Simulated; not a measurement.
## What other settings do to the phonons of BSe (built on the sites of a database entry of GaS)

Wanted: the effect of changed and faulty phonon settings on BSe (built on the sites of a database entry of GaS).

Calculated with an electronic-structure code; DFT PBEsol, scalar-relativistic, plane waves, PAW.

The structure was built from a prototype and need not be the compound's stable phase.

## (1) The starting structure

It takes space group R-3m (No. 166, trigonal). The conventional cell has a = 3.238 Å, b = 3.238 Å, c = 21.951 Å, α = 90.00°, β = 90.00°, γ = 120.00°. Nearest to B lie 1 B at 1.68 Å and 3 Se at 2.09 Å. Nearest to Se lie 3 B at 2.09 Å. Farther neighbours and most contacts between anions are not listed.

## (2) Linear response at the zone centre

The cell comes from relaxations at this level that are not shown. The zone centre comes first: it holds the modes that light can see, as far as symmetry allows. The response to a homogeneous field gives the Born charges and the dielectric tensor, and its change with displacement the Raman tensors.

Contents of input.yaml:

```yaml
crystal:
  lattice:
    - [1.6192365128, 0.9348666365, 7.3170530115]
    - [-1.6192365128, 0.9348666365, 7.3170530115]
    - [0.0, -1.8697332731, 7.3170530115]
  atoms:
    - { symbol: B, position: [0.9617314201, 0.9617314201, 0.9617314201] }
    - { symbol: B, position: [0.0382685799, 0.0382685799, 0.0382685799] }
    - { symbol: Se, position: [0.2530146441, 0.2530146441, 0.2530146441] }
    - { symbol: Se, position: [0.7469853559, 0.7469853559, 0.7469853559] }
kpoints:
  mp_grid: { grid: [9, 9, 9] }
hamiltonian:
  xc: pbesol
scf:
  occupations: { method: fixed }
output:
  eigenvalues: true
phonons:
  method: dfpt
  dielectric: true
  rigid_motions: translations
  raman: true
```

Launch:

```console
$ dft run input.yaml --threads 8 --pin off --max-ram 14336MiB --backend cpu --events-out ev --progress --plain --runs-dir out
```

Numbers of over 12 decimals in the logs are rounded to 6 here.

Log:

```text
Engine: dft, x86_64-unknown-linux-gnu
Pseudopotentials: kind: paw
Pseudopotential: B, paw, valence charge 3, recommended cutoff 420 eV (normal), B.paw
Pseudopotential: Se, paw, valence charge 16, recommended cutoff 420 eV (normal), Se.paw
Functional definition: PBEsol
  exchange = pbesol_x
  correlation = pbesol_c
Crystal: 4 atoms, lattice volume = 66.458 Å³
Basis set: ecut = 420 eV, 1333 PW (Γ), exchange–correlation on 108×108×108 points (8 copies of the dense FFT grid, shifted against one another)
Bands: 23, of which v1, the nominal top of the filled ones, is band 19 counted from 1 (18 counted from 0)
Symmetry: 12 space group operations
k-points: 205 of 729 (irreducible under 2 space group operations, time reversal used)
Non-local potential: B, projectors of the file, l = 0: 2, l = 1: 2, l = 2: 1
Non-local potential: Se, projectors of the file, l = 0: 2, l = 1: 2, l = 2: 3, l = 3: 1
PAW form: soft (Blöchl's): semilocal exchange-correlation on the pseudo side does not see the compensation charge
PAW frozen core: B, regenerated for the run's functional, and the local potential with it (the file was generated under x = pbe(κ = 0.804, μ = 0.219515), c = pbe(β = 0.066725))
PAW frozen core: Se, regenerated for the run's functional, and the local potential with it (the file was generated under x = pbe(κ = 0.804, μ = 0.219515), c = pbe(β = 0.066725))
PAW one-centre angular grid: B, 110 points (default); XC on 64 Gauss nodes
PAW one-centre angular grid: Se, 590 points (default); XC on 64 Gauss nodes
Initial density: superposition of atomic densities (neutral atoms: chi_scale 0, normalization atom), corrected by the library's trained network
Initial wavefunctions: pseudopotential atomic-orbital guess
Functional: x = pbesol(κ = 0.804, μ = 0.123457), c = pbesol(β = 0.046)
SCF iter   1: F=—  HF=-11154.426277 eV  |F-HF|=—  |Δ(HF+E_count)|=         —  Δρ=4.91e-3  dr2=2.83e-2  ethr=1.77e-3  ⟨swp⟩=5.0  Hψ=18478  notcnv=0  defer=401
preconditioner: auto → none  [insulator: Δε(μ)=1.952 eV  Ē_g=10.704 eV  n_scr=16 (ndim 8)  ℏωp=19.3 eV  f_vac=0.107  ε∞_Penn≈4.3]
SCF iter   2: F=—  HF=-11154.425177 eV  |F-HF|=—  |Δ(HF+E_count)|=   1.10e-3  Δρ=2.86e-3  dr2=2.91e-2  ethr=7.45e-5  ⟨swp⟩=3.0  Hψ=8076  notcnv=0  defer=410
SCF iter   3: F=—  HF=-11154.419487 eV  |F-HF|=—  |Δ(HF+E_count)|=   5.69e-3  Δρ=1.00e-3  dr2=1.39e-3  ethr=7.45e-5  ⟨swp⟩=2.3  Hψ=6266  notcnv=0  defer=410
SCF iter   4: F=—  HF=-11154.419342 eV  |F-HF|=—  |Δ(HF+E_count)|=   1.45e-4  Δρ=3.45e-4  dr2=4.06e-5  ethr=3.65e-6  ⟨swp⟩=2.0  Hψ=6302  notcnv=0  defer=410
SCF iter   5: F=—  HF=-11154.419375 eV  |F-HF|=—  |Δ(HF+E_count)|=   3.30e-5  Δρ=7.98e-5  dr2=2.30e-6  ethr=1.07e-7  ⟨swp⟩=2.0  Hψ=6487  notcnv=0  defer=121
SCF iter   6: F=—  HF=-11154.419345 eV  |F-HF|=—  |Δ(HF+E_count)|=   3.08e-5  Δρ=1.43e-5  dr2=4.92e-8  ethr=6.05e-9  ⟨swp⟩=2.1  Hψ=6949  notcnv=0  defer=55
SCF iter   7: F=—  HF=-11154.419345 eV  |F-HF|=—  |Δ(HF+E_count)|=   1.00e-7  Δρ=1.54e-6  dr2=8.81e-10  ethr=1.29e-10  ⟨swp⟩=2.0  Hψ=6618  notcnv=0  defer=55
SCF iter   8: F=-11154.419345 eV  HF=-11154.419345 eV  |F-HF|=1.13e-10  |Δ(HF+E_count)|=   1.76e-9  Δρ=3.61e-7  dr2=3.57e-11  ethr=1.00e-12  ⟨swp⟩=8.5  Hψ=27248  notcnv=0
SCF 1 converged in 8 iterations: F = -11154.419345 eV  dr2 = 3.57e-11
  greatest PAW one-centre occupation: 1.000 electrons in one spin orbital (limit 2), on the Se atom at site 3 (counted from 0), in its partial waves of l = 2
NSCF: frozen V_eff on 10 k-points
DFPT response loops at Γ: preconditioner auto → Resta (q_TF=auto, 2.486 Å⁻¹)  ε∞=5.5 (no band partly filled); β = 1.00, the filter's whole step (`scf.mixing.beta` (0.50) is not read by the response loops at its default; to damp them type it under 1.00, their step now; it binds the ground state too); Broyden in place of MSR1
── the response to a field inside a basis, on 12×12×12 k-points: an SCF that follows is theirs, and a resumed run solves both again ──
Bands: 20, of which v1, the nominal top of the filled ones, is band 19 counted from 1 (18 counted from 0)
k-points: 182
Initial density: handed on by an earlier stage of this run
Initial wavefunctions: pseudopotential atomic-orbital guess (no wavefunctions were taken with the density)
Eigensolver: Dense (182 Hₖ)
SCF iter   1: F=—  HF=-11154.413901 eV  |F-HF|=—  |Δ(HF+E_count)|=         —  Δρ=1.21e-4  dr2=2.56e-6  ethr=1.00e-1
preconditioner: auto → none  [insulator: Δε(μ)=1.943 eV  Ē_g=9.454 eV  n_scr=16 (ndim 8)  ℏωp=19.3 eV  f_vac=0.109  ε∞_Penn≈5.2]
SCF iter   2: F=—  HF=-11154.413903 eV  |F-HF|=—  |Δ(HF+E_count)|=   1.72e-6  Δρ=6.16e-5  dr2=7.43e-7  ethr=6.74e-9
SCF iter   3: F=—  HF=-11154.413904 eV  |F-HF|=—  |Δ(HF+E_count)|=   9.85e-7  Δρ=2.44e-5  dr2=7.76e-7  ethr=1.96e-9
SCF iter   4: F=—  HF=-11154.413904 eV  |F-HF|=—  |Δ(HF+E_count)|=   7.53e-8  Δρ=1.02e-5  dr2=1.17e-7  ethr=1.96e-9
SCF iter   5: F=—  HF=-11154.413904 eV  |F-HF|=—  |Δ(HF+E_count)|=   1.62e-9  Δρ=2.26e-6  dr2=2.26e-9  ethr=3.08e-10
SCF iter   6: F=-11154.413904 eV  HF=-11154.413904 eV  |F-HF|=4.00e-11  |Δ(HF+E_count)|=   1.34e-9  Δρ=3.52e-7  dr2=5.24e-11  ethr=5.95e-12
SCF 1 converged in 6 iterations: F = -11154.413904 eV  dr2 = 5.24e-11
DFPT response loops at Γ: preconditioner auto → Resta (q_TF=auto, 2.486 Å⁻¹)  ε∞=5.6 (no band partly filled); β = 1.00, the filter's whole step (`scf.mixing.beta` (0.50) is not read by the response loops at its default; to damp them type it under 1.00, their step now; it binds the ground state too); Broyden in place of MSR1
DFPT response loops at Γ: mixed as the last ones told, above
WARN: field response: ε∞ stands inside a basis, on 12×12×12 points; the force constants stand on the 9×9×9 k-mesh, whose period is 12.26 times the interband length at k = (0.4444, 0.4444, 0.4444), direct gap 3.326 eV, under 14: take them and everything formed from them as unconverged, and compare with a denser kpoints.mp_grid
SCF converged after 8 iterations
Free energy (F): -11154.419345 eV
Harris-Foulkes:  -11154.419345 eV  (|F-HF|=1.13e-10)
Internal energy: -11154.419345 eV  (E = F + TS)
E sigma→0 (E₀):  -11154.419345 eV
Fermi energy:    8.072986 eV
--- Per-component energies (eV) ---
  E_band       = -775.052126
  E_kinetic    = 332.159584
  E_local      = -5283.761597  (includes V_loc(G=0)·N_el)
  E_nonlocal   = -1160.745954
  E_hartree    = 2589.793863
  E_xc         = -270.253353
  E_vxc        = -271.947592  (∫ρ·V_xc dr)
  E_paw        = -3886.944708  (= ΣΔE_a)
  E_vpaw       = 429.657128  (= ΣTr[D̂ρ^β])
  E_aug_tail   = -0.001280  (compensation charges beyond the density's cutoff)
  E_ewald      = -3476.712220
  E_core_change = 2.046323  (= ΣΔE_core)
  E_smearing   = -0.000000  (= −TS)
  E_closure    = -0.000000  (closes the sum)
  Σ components = -11154.419345   (vs F -11154.419345, Δ=0.00e0)
--- Band table (eV; the first three rows and the last of 205) ---
  k-point 0: bands = [... 15 lower, 6.5339, 6.7662, 7.2736, 7.2736, 11.3980, 11.3980, 11.6613, 11.6725]
  k-point 1: bands = [... 15 lower, 5.9762, 6.0984, 6.9021, 6.9551, 10.8668, 11.8371, 12.1524, 12.8594]
  k-point 2: bands = [... 15 lower, 5.2404, 5.3037, 6.2607, 6.8046, 10.3397, 11.4709, 12.6433, 13.4481]
  k-point 204: bands = [... 15 lower, 5.9664, 6.0818, 6.9823, 7.9600, 11.0584, 11.8101, 12.1341, 12.8846]
--- Phonons (Γ-DFPT): 4 representative perturbations + reference, on 205 of 729 k-points (Σ response iterations 12) ---
  k mesh reduced under 2 symmetry operations, with k and −k counted as one. Each operation leaves every solved perturbation unchanged. A smaller set is not considered because the run solves the response to a homogeneous field
  ASR residual: 1.015e-4 → 0.000e0 eV/Å²; symmetrization residual: 3.027e-6 eV/Å²
  ASR residual per site (eV/Å²): 3.04e-5 3.04e-5 1.02e-4 1.02e-4
  Γ frequencies (cm⁻¹): 0.00 0.00 0.00 126.21 126.21 193.37 552.37 552.37 592.66 592.66 596.08 1033.25
  ε∞ (high-frequency dielectric tensor):
        8.377472     0.000000     0.000000
        0.000000     8.377472     0.000000
        0.000000     0.000000     4.409030
  ε⁰ (static dielectric tensor: ions relaxed, cell fixed):
        8.808643     0.000000     0.000000
        0.000000     8.808643     0.000000
        0.000000     0.000000     4.410204
  ε⁰ − ε∞ (ionic part):
        0.431170     0.000000     0.000000
        0.000000     0.431170     0.000000
        0.000000     0.000000     0.001174
  softest optical mode at Γ: 126.21 cm⁻¹; the repairs (sum rule, projections) moved no ω² at Γ by more than (1.30 cm⁻¹)²
  Born effective charges Z* (e; rows j = field, columns β = displacement):
    site 0:
         0.91908    0.00000    0.00000
         0.00000    0.91908    0.00000
         0.00000    0.00000    0.05175
    site 1:
         0.91908   -0.00000    0.00000
         0.00000    0.91908    0.00000
         0.00000    0.00000    0.05175
    site 2:
        -0.91908    0.00000   -0.00000
         0.00000   -0.91908   -0.00000
        -0.00000   -0.00000   -0.05175
    site 3:
        -0.91908   -0.00000   -0.00000
        -0.00000   -0.91908   -0.00000
        -0.00000   -0.00000   -0.05175
  Z* charge neutrality: 4.079e-3 e pre-enforcement
  solved inside a basis spanned on kpoints, on 12×12×12 k-points transformed towards the longest dipole: ε∞ is read to err by 3.2e-2, Z* by 1.8e-2 e (field_mesh: kpoints solves on kpoints); Z* is corrected for what the basis lacks
  Raman tensors (in the event stream and the table raman_tensors.tsv): an entry may err by 1.1e0 Å², one of the second-order susceptibility by 1.7e-19 pm/V (basis, points and sum rule); their sum over the sites missed zero by 3.553e-15 Å² ahead of its enforcement
  optical modes at Γ without the LO–TO term, one row a degenerate level:
      ω (cm⁻¹)  modes    IR ((D/Å)²/amu)  static Raman (Å⁴/amu)  depolarisation
        126.21      2             0.0000                 2.0465           0.750
        193.37      1             0.0000                64.3125           0.026
        552.37      2             8.1983                 0.0000               —
        592.66      2             0.0000              2041.1474           0.750
        596.08      1             0.0130                 0.0000               —
       1033.25      1             0.0000              1267.8003           0.081
  optical modes at Γ + LO–TO along q̂ = [1.0000, 0.0000, 0.0000]:
      ω (cm⁻¹)  modes    IR ((D/Å)²/amu)  static Raman (Å⁴/amu)  depolarisation
        126.21      2             0.0000                 2.0465           0.750
        193.37      1             0.0000                64.3125           0.026
        552.37      1             4.0991                 0.0000               —
        566.40      1             4.0991                 0.0000               —
        592.66      2             0.0000              2041.1474           0.750
        596.08      1             0.0130                 0.0000               —
       1033.25      1             0.0000              1267.8003           0.081
  optical modes at Γ + LO–TO along q̂ = [0.0000, 1.0000, 0.0000]:
      ω (cm⁻¹)  modes    IR ((D/Å)²/amu)  static Raman (Å⁴/amu)  depolarisation
        126.21      2             0.0000                 2.0465           0.750
        193.37      1             0.0000                64.3125           0.026
        552.37      1             4.0991                 0.0000               —
        566.40      1             4.0991                 0.0000               —
        592.66      2             0.0000              2041.1474           0.750
        596.08      1             0.0130                 0.0000               —
       1033.25      1             0.0000              1267.8003           0.081
  optical modes at Γ + LO–TO along q̂ = [0.0000, 0.0000, 1.0000]:
      ω (cm⁻¹)  modes    IR ((D/Å)²/amu)  static Raman (Å⁴/amu)  depolarisation
        126.21      2             0.0000                 2.0465           0.750
        193.37      1             0.0000                64.3125           0.026
        552.37      2             8.1983                 0.0000               —
        592.66      2             0.0000              2041.1474           0.750
        596.16      1             0.0130                 0.0000               —
       1033.25      1             0.0000              1267.8003           0.081
```

It took 4.2 min on 8 threads of INTEL XEON PLATINUM 8581C at 2.10GHz (Emerald Rapids), shared host; peak memory 3.3 GiB; 32 min of CPU time.

Reading the cycles: dr2 is the Hartree energy of the density residual (eV), the measure of convergence; HF is the Harris–Foulkes estimate of the energy, which meets the free energy F at convergence.

This step gave:

| Item | Value |
| --- | --- |
| gap on the k-mesh | 1.976 eV |
| volume per atom | 16.61 Å³ |
| sum-rule residual before enforcement | 1.02e-4 eV/Å² |
| miss of the charge sum rule | 0.004079 e |
| estimated error of the dielectric tensor | 0.03203 |
| estimated error of the Born charges | 0.01793 e |
| point group | -3m |
| highest optical mode at the zone centre (no LO-TO term) | 1033 cm⁻¹ |
| lowest optical zone-centre mode | 126.2 cm⁻¹ |
| mean high-frequency dielectric constant | 7.055 |
| largest Born charge (third of the trace) | 0.63 e |
| mean static dielectric constant | 7.342 |
| top of the zone-centre spectrum with the field | 1033 cm⁻¹ |

Without the LO-TO term. Patterns of degenerate modes are one choice out of their space. The modes at Γ (shares of kinetic energy by element, %):

| mode | frequency (cm⁻¹) | symmetry | B % | Se % |
| --- | --- | --- | --- | --- |
| 1 | 0.0 | acoustic | 12 | 88 |
| 2 | 0.0 | acoustic | 12 | 88 |
| 3 | 0.0 | acoustic | 12 | 88 |
| 4 | 126.2 | Eg | 6 | 94 |
| 5 | 126.2 | Eg | 6 | 94 |
| 6 | 193.4 | A1g | 1 | 99 |
| 7 | 552.4 | Eu | 88 | 12 |
| 8 | 552.4 | Eu | 88 | 12 |
| 9 | 592.7 | Eg | 94 | 6 |
| 10 | 592.7 | Eg | 94 | 6 |
| 11 | 596.1 | A2u | 88 | 12 |
| 12 | 1033.2 | A1g | 99 | 1 |

Displacements in mode 5 (126.2 cm⁻¹), the largest set to 1:
```
B1   0.11  0.71  0.00
B2  -0.11 -0.71  0.00
Se3  0.16  1.00  0.00
Se4 -0.16 -1.00  0.00
```

Displacements in mode 12 (1033.2 cm⁻¹), the largest set to 1:
```
B1   0.00  0.00  1.00
B2   0.00  0.00 -1.00
Se3  0.00  0.00 -0.03
Se4  0.00  0.00  0.03
```

Before it was imposed, the acoustic sum rule was missed by 1.0e-4 eV/Å² and the charge sum rule by 0.0041 e. Small misses are needed for a sound result but don't prove that mesh and cutoff are converged. The lowest optical mode is real, 126 cm⁻¹.

The log warns of the k mesh: “the force constants stand on the 9×9×9 k-mesh, whose period is 12.26 times the interband length at k = (0.4444, 0.4444, 0.4444), direct gap 3.326 eV, under 14: take them and everything formed from them as unconverged”.

(Part 1 of 3 ends here.)

[Logs are printed without paths, hosts, clocks, repeated set-up lines and the standing remarks that a program may print on its own settings, such as how far it seeks lower states.]

[Hosts, paths, dates, database ids (printed as entryN), source tags and the programs' standing remarks are cut or masked in the printed files.]
